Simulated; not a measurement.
## λ, α²F and ρ(T) of Ta2Fe in the C11b ordering

Question: is the lattice of Ta2Fe in the C11b ordering stable, and if so, what are its coupling constant and resistivity?

Method: DFT PBE, scalar-relativistic, plane waves, PAW.

The structure was built from a prototype and need not be the compound's stable phase.

**1. The structure**

It takes space group I4/mmm (No. 139, tetragonal). The conventional cell has a = 3.177 Å, b = 3.177 Å, c = 9.530 Å, α = 90.00°, β = 90.00°, γ = 90.00°. Fe has 8 Ta at 2.75 Å nearest. Nearest to Ta lie 4 Fe at 2.75 Å and 4 Ta at 2.75 Å. Farther neighbours are not listed.

**2. Rough relaxation**

Large forces or a large pressure at the start call for a first relaxation with loose thresholds.

File input.yaml:

```yaml
crystal:
  lattice:
    - [3.17667, 0.0, 0.0]
    - [0.0, 3.17667, 0.0]
    - [1.58833, 1.58833, 4.765]
  atoms:
    - { symbol: Fe, position: [0.0, 0.0, 0.0], spin: 1.29 }
    - { symbol: Ta, position: [0.66666667, 0.66666667, 0.66666667], spin: -0.18 }
    - { symbol: Ta, position: [0.33333333, 0.33333333, 0.33333333], spin: -0.18 }
kpoints:
  mp_grid: { grid: [6, 6, 6] }
hamiltonian:
  xc: pbe
scf:
  occupations: { method: gaussian, width: 0.1 }
output:
  forces: true
  stress: true
  eigenvalues: true
  populations: true
magnetization:
  spin_polarized: true
relax:
  adjacent_minimum: "off"
  f_tol: 0.05
  max_steps: 80
  cell: { stress_tol: 0.5 }
```

Run with:

```bash
$ dft run input.yaml --threads 4 --pin off --max-ram 8192MiB --backend cpu --events-out ev --progress --plain --runs-dir out
```

Numbers of over 12 decimals in the logs are rounded to 6 here.

The log of the run:

```text
The last accepted step is kept in <dir> (removed where the run ends without a failure and the disk answers)
Engine: dft, aarch64-unknown-linux-gnu
Pseudopotentials: kind: paw
Pseudopotential: Fe, paw, valence charge 16, recommended cutoff 420 eV (normal), Fe.paw
Pseudopotential: Ta, paw, valence charge 13, recommended cutoff 420 eV (normal), Ta.paw
Functional definition: PBE
  parameter kappa = 0.804
  parameter beta = 0.066725
  exchange = pbe_x(kappa = kappa, mu = beta*pi^2/3)
  correlation = pbe_c(beta = beta)
Crystal: 3 atoms, lattice volume = 48.085 Å³
Basis set: ecut = 420 eV, 963 PW (Γ), exchange–correlation on 48×48×72 points (8 copies of the dense FFT grid, shifted against one another)
Bands: 27, of which v1, the nominal top of the filled ones, is band 21 counted from 1 (20 counted from 0)
Symmetry: 16 space group operations
Space group: I4/mmm (ITA 139), of the structure as read, at distance tolerance 3.6e-5 Å
Magnetic group: BNS 139.531 (UNI 1191), of the structure as read, at distance tolerance 3.6e-5 Å
k-points: 30 of 216
Non-local potential: Fe, projectors of the file, l = 0: 3, l = 1: 2, l = 2: 3, l = 3: 1
Non-local potential: Ta, projectors of the file, l = 0: 3, l = 1: 2, l = 2: 2, l = 3: 1
PAW form: soft (Blöchl's): semilocal exchange-correlation on the pseudo side does not see the compensation charge
PAW one-centre angular grid: Fe, 590 points (default); XC on 64 Gauss nodes
PAW one-centre angular grid: Ta, 590 points (default); XC on 64 Gauss nodes
Initial density: superposition of atomic densities (chi_scale 0.1, normalization cell)
Starting moments: Σ|m| = 1.65 μB on 3 of 3 sites
Initial wavefunctions: pseudopotential atomic-orbital guess
Functional: x = pbe(κ = 0.804, μ = 0.219515), c = pbe(β = 0.066725)
SCF iter   1: F=—  HF=-24345.188403 eV  |F-HF|=—  |Δ(HF+E_count)|=         —  Δρ=4.01e-2 (↑3.51e-2 ↓4.01e-2)  dr2=1.89e0  dr2_m=2.51e-2  M=0.666 μB ∫|m|=1.651 μB  β_m=0.30  ethr=3.10e-3  ⟨swp⟩=4.2  Hψ=5552  notcnv=0
Mixer restart at iter 1: flushing history
preconditioner: auto → Kerker (q_TF=auto, 2.667 Å⁻¹)  [metal: Δε(μ)=0.055 eV  Ē_g=4.854 eV  σ=0.100 eV  W_gap=0.30  n_scr=12 (ndim 8)  ℏωp=22.7 eV  f_vac=0.000  D(μ)=1.62/eV (n_scr^D=10)]
spin=Collinear: Kerker preconditioning applied to the charge; magnetization (m = ρ↑ − ρ↓) channel mixes plain (no charge-response kernel on spin).
SCF iter   2: F=—  HF=-24344.581163 eV  |F-HF|=—  |Δ(HF+E_count)|=   6.07e-1  Δρ=2.34e-2 (↑1.78e-2 ↓2.34e-2)  dr2=6.92e-1  dr2_m=2.16e-2  M=0.650 μB ∫|m|=1.693 μB  β_m=0.40  ethr=3.10e-3  ⟨swp⟩=2.1  Hψ=2664  notcnv=0  defer=66
SCF iter   3: F=—  HF=-24344.795077 eV  |F-HF|=—  |Δ(HF+E_count)|=   2.14e-1  Δρ=1.60e-2 (↑1.32e-2 ↓1.60e-2)  dr2=4.18e-1  dr2_m=1.08e-2  M=0.631 μB ∫|m|=1.706 μB  β_m=0.70  ethr=1.65e-3  ⟨swp⟩=2.0  Hψ=1919  notcnv=0  defer=74
SCF iter   4: F=—  HF=-24345.068985 eV  |F-HF|=—  |Δ(HF+E_count)|=   2.74e-1  Δρ=8.96e-3 (↑8.96e-3 ↓8.22e-3)  dr2=1.78e-1  dr2_m=1.57e-3  M=0.601 μB ∫|m|=1.716 μB  β_m=0.71  ethr=9.96e-4  ⟨swp⟩=2.3  Hψ=2577  notcnv=0  defer=75
SCF iter   5: F=—  HF=-24345.080061 eV  |F-HF|=—  |Δ(HF+E_count)|=         —  Δρ=4.57e-3 (↑4.57e-3 ↓3.81e-3)  dr2=2.47e-2  dr2_m=1.10e-4  M=0.576 μB ∫|m|=1.707 μB  β_m=0.71  ethr=4.23e-4  ⟨swp⟩=2.1  Hψ=2658  notcnv=0  defer=74
Mixer restart at iter 5: flushing history
SCF iter   6: F=—  HF=-24345.089889 eV  |F-HF|=—  |Δ(HF+E_count)|=   9.83e-3  Δρ=3.47e-3 (↑3.47e-3 ↓9.49e-4)  dr2=4.28e-3  dr2_m=9.41e-4  M=0.588 μB ∫|m|=1.738 μB  β_m=0.60  ethr=5.88e-5  ⟨swp⟩=2.0  Hψ=3171  notcnv=0  defer=71
SCF iter   7: F=—  HF=-24345.086654 eV  |F-HF|=—  |Δ(HF+E_count)|=   3.23e-3  Δρ=1.72e-3 (↑6.85e-4 ↓1.72e-3)  dr2=3.42e-3  dr2_m=1.29e-4  M=0.584 μB ∫|m|=1.735 μB  β_m=0.71  ethr=1.02e-5  ⟨swp⟩=2.0  Hψ=3001  notcnv=0  defer=71
SCF iter   8: F=—  HF=-24345.086857 eV  |F-HF|=—  |Δ(HF+E_count)|=   2.02e-4  Δρ=8.18e-4 (↑8.18e-4 ↓1.89e-4)  dr2=1.70e-4  dr2_m=9.18e-5  M=0.588 μB ∫|m|=1.750 μB  β_m=0.86  ethr=8.13e-6  ⟨swp⟩=2.0  Hψ=2078  notcnv=0  defer=71
SCF iter   9: F=—  HF=-24345.086879 eV  |F-HF|=—  |Δ(HF+E_count)|=   2.24e-5  Δρ=6.16e-4 (↑6.16e-4 ↓1.54e-4)  dr2=8.01e-5  dr2_m=5.31e-5  M=0.589 μB ∫|m|=1.754 μB  β_m=0.93  ethr=4.05e-7  ⟨swp⟩=1.5  Hψ=1820  notcnv=0  defer=71
SCF iter  10: F=—  HF=-24345.086833 eV  |F-HF|=—  |Δ(HF+E_count)|=   4.57e-5  Δρ=1.09e-4 (↑1.09e-4 ↓3.71e-5)  dr2=2.41e-6  dr2_m=1.67e-6  M=0.589 μB ∫|m|=1.759 μB  β_m=0.88  ethr=1.91e-7  ⟨swp⟩=2.0  Hψ=2490  notcnv=0  defer=71
SCF iter  11: F=—  HF=-24345.086830 eV  |F-HF|=—  |Δ(HF+E_count)|=   3.83e-6  Δρ=1.20e-5 (↑1.20e-5 ↓5.62e-6)  dr2=5.12e-8  dr2_m=1.97e-8  M=0.589 μB ∫|m|=1.760 μB  β_m=0.94  ethr=5.73e-9  ⟨swp⟩=2.0  Hψ=2880  notcnv=0  defer=71
SCF iter  12: F=—  HF=-24345.086829 eV  |F-HF|=—  |Δ(HF+E_count)|=   1.28e-7  Δρ=5.19e-6 (↑5.19e-6 ↓3.42e-6)  dr2=2.07e-9  dr2_m=7.68e-9  M=0.589 μB ∫|m|=1.760 μB  β_m=0.97  ethr=1.22e-10  ⟨swp⟩=2.0  Hψ=2705  notcnv=0  defer=71
SCF iter  13: F=-24345.086829 eV  HF=-24345.086829 eV  |F-HF|=2.84e-9  |Δ(HF+E_count)|=   2.48e-9  Δρ=1.26e-6 (↑1.26e-6 ↓1.17e-6)  dr2=2.90e-9  dr2_m=2.92e-12  M=0.589 μB ∫|m|=1.760 μB  ethr=4.94e-12  ⟨swp⟩=5.6  Hψ=5703  notcnv=0
SCF 1 converged in 13 iterations: F = -24345.086829 eV  dr2 = 2.90e-9
  greatest PAW one-centre occupation: 1.000 electrons in one spin orbital (limit 2), on the Fe atom at site 0 (counted from 0), in its partial waves of l = 1
relax step   1: F+E_penalty+E_count = -24345.08682939 eV  Δ(F+E_penalty+E_count) = +0.000e0 eV  max|allowed force component| = 2.378e0 eV/Å  Δτ_max = 0.0000 Å  P = -1.264 GPa  Ω = 48.085 Å³  (13 SCF iters, dr2 threshold 1.00e-7 eV, accepted)
Crystal: 3 atoms, lattice volume = 47.618 Å³
Initial density: handed on by an earlier stage of this run
Starting moments: Σ|m| = 1.65 μB on 3 of 3 sites; this step starts from the density that it was given
Initial wavefunctions: those handed on with the density
iter 1 solved again at ethr=1.13e-3 eV; its pass at ethr=3.10e-3 eV (dr2=4.76e-1 eV) is discarded
SCF iter   1: F=—  HF=-24345.093365 eV  |F-HF|=—  |Δ(HF+E_count)|=         —  Δρ=1.17e-2 (↑1.17e-2 ↓1.09e-2)  dr2=4.83e-1  dr2_m=8.85e-3  M=0.792 μB ∫|m|=1.670 μB  β_m=0.30  ethr=1.13e-3  ⟨swp⟩=1.0  Hψ=8300  notcnv=0
preconditioner: auto → Kerker (q_TF=auto, 2.672 Å⁻¹)  [metal: Δε(μ)=0.027 eV  Ē_g=4.603 eV  σ=0.100 eV  W_gap=0.15  n_scr=12 (ndim 8)  ℏωp=22.8 eV  f_vac=0.000  D(μ)=2.36/eV (n_scr^D=24)]
spin=Collinear: Kerker preconditioning applied to the charge; magnetization (m = ρ↑ − ρ↓) channel mixes plain (no charge-response kernel on spin).
[...]
SCF 3 converged in 12 iterations: F = -24345.332113 eV  dr2 = 2.94e-11
relax step   3: F+E_penalty+E_count = -24345.33211334 eV  Δ(F+E_penalty+E_count) = -2.453e-1 eV  max|allowed force component| = 9.402e-2 eV/Å  Δτ_max = 0.0958 Å  P = -1.748 GPa  Ω = 47.815 Å³  energy of the carried Pulay correction = +1.124e-4 eV  (12 SCF iters, accepted)
[...]
relax step   4: F+E_penalty+E_count = -24345.34623703 eV  Δ(F+E_penalty+E_count) = -1.412e-2 eV  max|allowed force component| = 4.295e-2 eV/Å  Δτ_max = 0.0139 Å  P = +1.001 GPa  Ω = 47.222 Å³  energy of the carried Pulay correction = +3.617e-4 eV  (8 SCF iters, dr2 threshold 3.00e-7 eV, accepted)
[...]
relax step   5: F+E_penalty+E_count = -24345.34773604 eV  Δ(F+E_penalty+E_count) = -1.499e-3 eV  max|allowed force component| = 4.389e-2 eV/Å  Δτ_max = 0.0031 Å  P = -0.587 GPa  Ω = 47.593 Å³  energy of the carried Pulay correction = +2.054e-4 eV  (9 SCF iters, dr2 threshold 3.00e-7 eV, accepted)
[...]
relax step   6: F+E_penalty+E_count = -24345.34811491 eV  Δ(F+E_penalty+E_count) = -3.789e-4 eV  max|allowed force component| = 4.161e-3 eV/Å  Δτ_max = 0.0018 Å  P = +0.011 GPa  Ω = 47.460 Å³  energy of the carried Pulay correction = +2.614e-4 eV  (8 SCF iters, dr2 threshold 3.00e-7 eV, accepted)
Basis set: ecut = 420 eV, 925 PW (Γ), exchange–correlation on 48×48×80 points (8 copies of the dense FFT grid, shifted against one another)
Initial wavefunctions: pseudopotential atomic-orbital guess (no wavefunctions were taken with the density)
iter 1 solved again at ethr=3.13e-8 eV; its pass at ethr=3.10e-3 eV (dr2=1.31e-5 eV) is discarded
SCF iter   1: F=—  HF=-24345.347910 eV  |F-HF|=—  |Δ(HF+E_count)|=         —  Δρ=2.67e-4 (↑2.67e-4 ↓2.33e-4)  dr2=3.77e-6  dr2_m=1.17e-6  M=0.732 μB ∫|m|=1.734 μB  β_m=0.65  ethr=3.13e-8  ⟨swp⟩=4.0  Hψ=10649  notcnv=0
preconditioner: auto → none  [metal: Δε(μ)=0.014 eV  Ē_g=4.578 eV  σ=0.100 eV  W_gap=0.08  n_scr=2 (ndim 8)  ℏωp=22.9 eV  f_vac=0.000  D(μ)=1.81/eV (n_scr^D=12)]
SCF iter   2: F=—  HF=-24345.348113 eV  |F-HF|=—  |Δ(HF+E_count)|=   2.03e-4  Δρ=9.73e-5 (↑9.73e-5 ↓8.16e-5)  dr2=1.16e-6  dr2_m=1.84e-7  M=0.732 μB ∫|m|=1.734 μB  β_m=0.52  ethr=8.97e-9  ⟨swp⟩=2.0  Hψ=2141  notcnv=0
SCF iter   3: F=—  HF=-24345.348135 eV  |F-HF|=—  |Δ(HF+E_count)|=   2.21e-5  Δρ=5.65e-5 (↑5.65e-5 ↓4.42e-5)  dr2=8.70e-7  dr2_m=6.61e-8  M=0.732 μB ∫|m|=1.734 μB  β_m=0.45  ethr=2.75e-9  ⟨swp⟩=2.0  Hψ=2891  notcnv=0
SCF iter   4: F=—  HF=-24345.348143 eV  |F-HF|=—  |Δ(HF+E_count)|=   7.26e-6  Δρ=6.39e-6 (↑6.10e-6 ↓6.39e-6)  dr2=3.60e-8  dr2_m=1.21e-9  M=0.732 μB ∫|m|=1.734 μB  β_m=0.67  ethr=2.07e-9  ⟨swp⟩=2.0  Hψ=2136  notcnv=0
SCF iter   5: F=—  HF=-24345.348144 eV  |F-HF|=—  |Δ(HF+E_count)|=   9.25e-7  Δρ=3.74e-6 (↑3.13e-6 ↓3.74e-6)  dr2=1.03e-8  dr2_m=4.11e-9  M=0.732 μB ∫|m|=1.734 μB  β_m=0.73  ethr=8.58e-11  ⟨swp⟩=2.0  Hψ=2485  notcnv=0
SCF iter   6: F=—  HF=-24345.348144 eV  |F-HF|=—  |Δ(HF+E_count)|=   3.95e-8  Δρ=2.91e-6 (↑2.37e-6 ↓2.91e-6)  dr2=2.36e-9  dr2_m=2.83e-9  M=0.732 μB ∫|m|=1.734 μB  β_m=0.87  ethr=2.46e-11  ⟨swp⟩=2.1  Hψ=2469  notcnv=0
SCF iter   7: F=-24345.348144 eV  HF=-24345.348144 eV  |F-HF|=1.97e-9  |Δ(HF+E_count)|=   1.37e-8  Δρ=1.92e-6 (↑1.92e-6 ↓5.95e-7)  dr2=1.96e-9  dr2_m=3.34e-10  M=0.732 μB ∫|m|=1.734 μB  ethr=5.63e-12  ⟨swp⟩=2.6  Hψ=5960  notcnv=0
SCF 7 converged in 7 iterations: F = -24345.348144 eV  dr2 = 1.96e-9
  greatest PAW one-centre occupation: 1.001 electrons in one spin orbital (limit 2), on the Fe atom at site 0 (counted from 0), in its partial waves of l = 1
relax step   7: F+E_penalty+E_count = -24345.34814358 eV  Δ(F+E_penalty+E_count) = -2.867e-5 eV  max|allowed force component| = 4.294e-3 eV/Å  Δτ_max = 0.0000 Å  P = +0.019 GPa  Ω = 47.460 Å³  stress off target by 6.34e-2 GPa  SCF on the basis re-selected at this cell (its energy is not comparable with the rows above)  (7 SCF iters)
basis re-selected at this cell: Δ(F+E_penalty+E_count) = -2.867e-5 eV, ΔP = +0.008 GPa vs the last step (what re-selecting the basis moved, of the pressure what is left beyond the Pulay correction that the steps carried, after the strain that the cell walked since its last selection, with what the two solves' SCF thresholds leave and, on support functions, any second-order correction that the steps lacked; it is no measure of the basis error at this ecutwfc). The dense FFT grid was sized anew with the basis: this SCF ran on 24×24×40 points, the steps before it on 24×24×36, so part of this shift can come from that change (see relax.cell in the input reference). [rest of the remark cut]
SCF converged after 7 iterations
Magnetization: 0.7316 μB (21.3658 up, 20.6342 down)
Absolute magnetization: 1.7338 μB (∫|ρ↑−ρ↓|, with the PAW one-centre terms)
Spin contamination: 0.2076 ħ² per cell (⟨S²⟩ above its minimum at these occupations)
Per-site moments (μB) at R_I (Å): [(1.225478, 1.102959), (-0.134629, 1.102959), (-0.134629, 1.102959)]
Free energy (F): -24345.348144 eV
Harris-Foulkes:  -24345.348144 eV  (|F-HF|=1.97e-9)
Internal energy: -24345.339106 eV  (E = F + TS)
E sigma→0 (E₀):  -24345.343625 eV
Entropy (-TS):   -0.009038 eV (-3.013 meV/atom)
Fermi energy:    19.144100 eV
--- Per-component energies (eV) ---
  E_band       = -418.635923
  E_kinetic    = 1084.301158
  E_local      = -3541.733453  (includes V_loc(G=0)·N_el)
  E_nonlocal   = 244.233374
  E_hartree    = 1439.445305
  E_xc         = -555.435839
  E_vxc        = -560.689526  (∫ρ·V_xc dr)
  E_paw        = -18158.437317  (= ΣΔE_a)
  E_vpaw       = -523.640409  (= ΣTr[D̂ρ^β])
  E_aug_tail   = 0.001085  (compensation charges beyond the density's cutoff)
  E_ewald      = -4857.713419
  E_smearing   = -0.009038  (= −TS)
  E_closure    = -0.000000  (closes the sum)
  Σ components = -24345.348144   (vs F -24345.348144, Δ=0.00e0)
--- Forces (eV/Å), atoms counted from 1 ---
  atom   1  Fe     0.00000000    -0.00000000     0.00000000
  atom   2  Ta     0.00000000     0.00000000    -0.00429367
  atom   3  Ta    -0.00000000    -0.00000000     0.00429367
  max |Σ_I F_I| component: 2.17e-19 eV/Å
--- Stress (GPa, compression-positive) ---
       -0.002853       0.000000      -0.000000
        0.000000      -0.002853      -0.000000
       -0.000000      -0.000000       0.063387
  P = ⅓ Tr σ = 0.0192 GPa (0.192 kbar)
--- Band table (eV; the first three rows and the last of 60) ---
  k-point 0 ↑: bands = [... 17 lower, 17.5181, 17.5181, 17.5937, 19.9424, 20.1182, 20.5676, 20.5676, 21.4172, ... 2 higher]
  k-point 1 ↑: bands = [... 17 lower, 17.5157, 17.5157, 17.6101, 19.6656, 19.9374, 19.9978, 19.9978, 21.9464, ... 2 higher]
  k-point 2 ↑: bands = [... 17 lower, 17.5123, 17.5123, 17.6437, 19.3549, 19.4557, 19.4600, 19.4600, 21.8952, ... 2 higher]
  k-point 29 ↓: bands = [... 17 lower, 17.1575, 17.2619, 18.8033, 19.7299, 19.7701, 20.0784, 21.6077, 23.6623, ... 2 higher]
--- Relaxed structure (6 steps of the walk, 5 accepted, 1 SCFs on fresh bases) ---
  F+E_penalty+E_count = -24345.34814358 eV   max|allowed force component| = 4.294e-3 eV/Å   (the final SCF, on the basis selected at the relaxed cell)
  cell:  # Å, volume = 47.4599 Å³
    - [3.101621, -4.2689540115322286e-13, 1.6272935089313034e-6]
    - [-4.26895401149492e-13, 3.101621, 1.6272935089241926e-6]
    - [1.550808, 1.550808, 4.933430]
  atoms:
    - { symbol: Fe, position: [1.2135154111718423e-19, 1.2135007641013387e-19, -2.427035293418111e-19] }
    - { symbol: Ta, position: [0.655014, 0.655014, 0.689971] }
    - { symbol: Ta, position: [0.344986, 0.344986, 0.310029] }
--- Löwdin populations: 3 sites ---
  site symbol       q [e]    m [muB]
     0     Fe     15.8332     1.2469
     1     Ta     12.8760    -0.2279
     2     Ta     12.8760    -0.2279
  spilling = 0.009875 (of n_electrons = 42.000000)
```

It took 9.6 s on 4 threads of Arm Neoverse V2, shared host; peak memory 0.34 GiB.

The steps of the relaxation:

| step | energy less that of the first step (eV) | largest force component (eV/Å) | pressure (GPa) | volume (Å³) |
| --- | --- | --- | --- | --- |
| 1 | 0.0000 | 2.3783 | -1.26 | 48.08 |
| 2 | 0.0394 | 2.3903 | 0.82 | 47.62 |
| 3 | -0.2453 | 0.0940 | -1.75 | 47.82 |
| 4 | -0.2594 | 0.0429 | 1.00 | 47.22 |
| 5 | -0.2609 | 0.0439 | -0.59 | 47.59 |
| 6 | -0.2613 | 0.0042 | 0.01 | 47.46 |
| 7* | -0.2613 | 0.0043 | 0.02 | 47.46 |

Relaxation steps marked * repeat the geometry before them on a plane-wave basis chosen anew for their cell, so energy and pressure can jump there. Relaxation step 2 was tried and not accepted.

The run keeps the 16 symmetry operations that it works with, so distortions that break them were not tested.

| conventional cell, symmetrised | before | after | change |
| --- | --- | --- | --- |
| a (Å) | 3.177 | 3.102 | -2.4 % |
| b (Å) | 3.177 | 3.102 | -2.4 % |
| c (Å) | 9.530 | 9.867 | +3.5 % |
| volume (Å³/atom) | 16.03 | 15.82 | -1.3 % |

The atoms that moved most (Å, as changes of fractional coordinates times the final cell):

| atom | dx | dy | dz | length |
| --- | --- | --- | --- | --- |
| Ta2 | 0.000 | 0.000 | 0.115 | 0.115 |
| Ta3 | 0.000 | 0.000 | -0.115 | 0.115 |

Final coordinates:

```cif
data_structure
_symmetry_space_group_name_H-M 'P 1'
_symmetry_Int_Tables_number 1
_cell_length_a 3.1016
_cell_length_b 3.1016
_cell_length_c 5.3990
_cell_angle_alpha 73.307
_cell_angle_beta 73.307
_cell_angle_gamma 90.000
_cell_volume 47.46
loop_
_atom_site_label
_atom_site_type_symbol
_atom_site_fract_x
_atom_site_fract_y
_atom_site_fract_z
_atom_site_occupancy
Fe1 Fe 0.00000 0.00000 0.00000 1
Ta2 Ta 0.65501 0.65501 0.68997 1
Ta3 Ta 0.34499 0.34499 0.31003 1
```

This step gave:

- magnetization: 0.7316 μB
- absolute magnetization: 1.734 μB
- site moments: 1.225, -0.1346, -0.1346 μB
- pressure: 0.01923 GPa
- volume per atom: 15.82 Å³
- metallic on mesh: yes
- gap on the k-mesh: 0 eV

The largest force is now 0.0043 eV/Å and the largest stress component 0.063 GPa.

**3. Relaxing cell and atoms**

The structure is brought to rest under this functional.

input.yaml, the sections that differ from step 2:

```yaml
crystal:
  lattice:
    - [3.1016214281, 0.0, 1.6273e-06]
    - [0.0, 3.1016214281, 1.6273e-06]
    - [1.5508081257, 1.5508081257, 4.9334301594]
  atoms:
    - { symbol: Fe, position: [0.0, 0.0, 0.0], spin: 1.35 }
    - { symbol: Ta, position: [0.6550144373, 0.6550144373, 0.6899711255], spin: -0.15 }
    - { symbol: Ta, position: [0.3449855627, 0.3449855627, 0.3100288745], spin: -0.15 }
kpoints:
  mp_grid: { grid: [10, 10, 10] }
relax:
  adjacent_minimum: "off"
  f_tol: 0.005
  max_steps: 80
  cell: { stress_tol: 0.05 }
# hamiltonian, scf, output, magnetization: as in step 2
```

The log of the run:

```text
[the first part of the log is left out]
  E_closure    = -0.000000  (closes the sum)
  Σ components = -24345.335062   (vs F -24345.335062, Δ=0.00e0)
--- Forces (eV/Å), atoms counted from 1 ---
  atom   1  Fe    -0.00000000     0.00000000     0.00000000
  atom   2  Ta    -0.00000000    -0.00000000     0.00007243
  atom   3  Ta     0.00000000     0.00000000    -0.00007243
  max |Σ_I F_I| component: 4.34e-19 eV/Å
--- Stress (GPa, compression-positive) ---
       -0.002870      -0.000000       0.000000
[...]
cell:  # Å, volume = 47.4205 Å³
    - [3.106195, -4.2751539921463906e-13, 1.6296908030531962e-6]
    - [-4.2751539921472797e-13, 3.106195, 1.6296908030533659e-6]
    - [1.553095, 1.553095, 4.914831]
  atoms:
    - { symbol: Fe, position: [0, 0, 0] }
    - { symbol: Ta, position: [0.655325, 0.655325, 0.689350] }
    - { symbol: Ta, position: [0.344675, 0.344675, 0.310650] }
--- Löwdin populations: 3 sites ---
  site symbol       q [e]    m [muB]
     0     Fe     15.8288     1.2256
     1     Ta     12.8764    -0.2432
     2     Ta     12.8764    -0.2432
  spilling = 0.009960 (of n_electrons = 42.000000)
[key lines of the parts left out:]
P = ⅓ Tr σ = -0.0039 GPa (-0.039 kbar)
```

The job ended after 22 s (4 threads; peak memory 0.46 GiB).

The steps of the relaxation:

| step | energy less that of the first step (eV) | largest force component (eV/Å) | pressure (GPa) | volume (Å³) |
| --- | --- | --- | --- | --- |
| 1 | 0.0000 | 0.0291 | -0.15 | 47.46 |
| 2 | 0.0000 | 0.0671 | 0.57 | 47.29 |
| 3 | -0.0003 | 0.0067 | -0.06 | 47.44 |
| 4 | -0.0003 | 0.0085 | 0.04 | 47.41 |
| 5 | -0.0003 | 0.0000 | 0.00 | 47.42 |
| 6 | -0.0003 | 0.0001 | 0.00 | 47.42 |

The log counts 1 steps on a newly chosen plane-wave basis, not all of them marked here; energy and pressure can jump at such steps. Relaxation step 2 was tried and not accepted.

| conventional cell, symmetrised | before | after | change |
| --- | --- | --- | --- |
| a (Å) | 3.102 | 3.106 | +0.1 % |
| b (Å) | 3.102 | 3.106 | +0.1 % |
| c (Å) | 9.867 | 9.830 | -0.4 % |
| volume (Å³/atom) | 15.82 | 15.81 | -0.1 % |

Final coordinates:

```
Fe Ta
1.0
     3.10620    0.00000    0.00000
     0.00000    3.10620    0.00000
     1.55309    1.55309    4.91483
Fe Ta
1 2
Direct
  0.00000 0.00000 0.00000
  0.65533 0.65533 0.68935
  0.34467 0.34467 0.31065
```

This step gave:

```
magnetization          : 0.6685 μB
absolute magnetization : 1.756 μB
site moments           : 1.205, -0.1449, -0.1449 μB
pressure               : -0.003871 GPa
volume per atom        : 15.81 Å³
```

The largest force is now 7.2e-5 eV/Å and the largest stress component 0.0059 GPa.

(Continued in part 2 of 5.)

[Logs are printed without paths, hosts, clocks, repeated set-up lines and the standing remarks that a program may print on its own settings, such as how far it seeks lower states.]

[Hosts, paths, dates, database ids (printed as entryN), source tags and the programs' standing remarks are cut or masked in the printed files.]
